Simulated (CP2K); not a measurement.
Consider methyl vinyl ketone at its PBE geometry (Å).

```xyz
11

C    -2.0229   -0.0760    0.3580
C    -0.8352   -0.1788   -0.2529
C     0.4309    0.2481    0.4192
C     1.7104    0.0242   -0.3572
O     0.4328    0.7505    1.5430
H    -2.0776    0.3309    1.3691
H    -2.9474   -0.3898   -0.1255
H    -0.7578   -0.5874   -1.2631
H     1.8338   -1.0474   -0.5788
H     2.5698    0.3848    0.2162
H     1.6631    0.5410   -1.3280
```

Method: CP2K XAS_TDP, all-electron GAPW, PBEh(45%), aug-cc-pVDZ, TDA, GW2X-corrected core level, no relativity.

Q: Predict the bright core excitations at the C K edge.

Leading lines: C1 286.31 eV, C2 286.62 eV, C3 288.24 eV and C4 290.83 eV. The leading line of an atom is its first one with 35 % of the strongest within 2.5 eV of its lowest line over the strength cut. Core ionisation energies at this level: C2 292.42, C3 295.12, C1 292.77 and C4 292.53 eV.

The first six lines of each atom with a strength over 0.0015:

| atom | energy (eV) | states | strength, one atom | above the computed threshold |
| --- | --- | --- | --- | --- |
| C1 (bonded to C and 2 H) | 286.31 | 1 | 0.0520 |  |
|  | 290.77 | 1 | 0.0082 |  |
|  | 291.51 | 1 | 0.0102 |  |
|  | 291.77 | 1 | 0.0054 |  |
|  | 291.88 | 1 | 0.0039 |  |
|  | 292.33 | 1 | 0.0018 |  |
| C2 (bonded to 2 C and H) | 286.62 | 1 | 0.0330 |  |
|  | 290.22 | 1 | 0.0205 |  |
|  | 290.32 | 1 | 0.0121 |  |
|  | 291.43 | 1 | 0.0044 |  |
|  | 291.45 | 1 | 0.0016 |  |
|  | 291.73 | 1 | 0.0033 |  |
| C3 (bonded to 2 C and O) | 288.24 | 1 | 0.0609 |  |
|  | 293.12 | 1 | 0.0116 |  |
|  | 294.89 | 1 | 0.0044 |  |
|  | 295.00 | 1 | 0.0028 |  |
|  | 295.82 | 1 | 0.0035 | yes |
|  | 295.86 | 1 | 0.0039 | yes |
| C4 (bonded to C and 3 H) | 290.31 | 1 | 0.0071 |  |
|  | 290.83 | 1 | 0.0214 |  |
|  | 291.29 | 1 | 0.0171 |  |
|  | 291.79 | 1 | 0.0052 |  |
|  | 292.06 | 1 | 0.0025 |  |
|  | 292.18 | 1 | 0.0025 |  |

Lines are vertical, at one geometry, with no vibrational structure. GW2X ionisation energies and lines can be off by 1 to 2 eV either way, and a good line position may hide errors that cancel. These values hold no scalar relativity, about 0.1 eV for C 1s. Rydberg lines, and the discretised continuum above threshold, depend on the basis and the box.

Measured cost: 34 s on 2 threads of Arm Neoverse V1, shared host (CP2K, core-level spectrum, PBEh(45%), all-electron, C4H6O, 11 atoms, basis aug-cc-pVDZ).

[Banner, clock and machine lines of the logs are left out without a mark of their own.]

[Logs are printed without paths, hosts, clocks, repeated set-up lines and the standing remarks that a program may print on its own settings, such as how far it seeks lower states.]

[Hosts, paths, dates, database ids (printed as entryN), source tags and the programs' standing remarks are cut or masked in the printed files.]
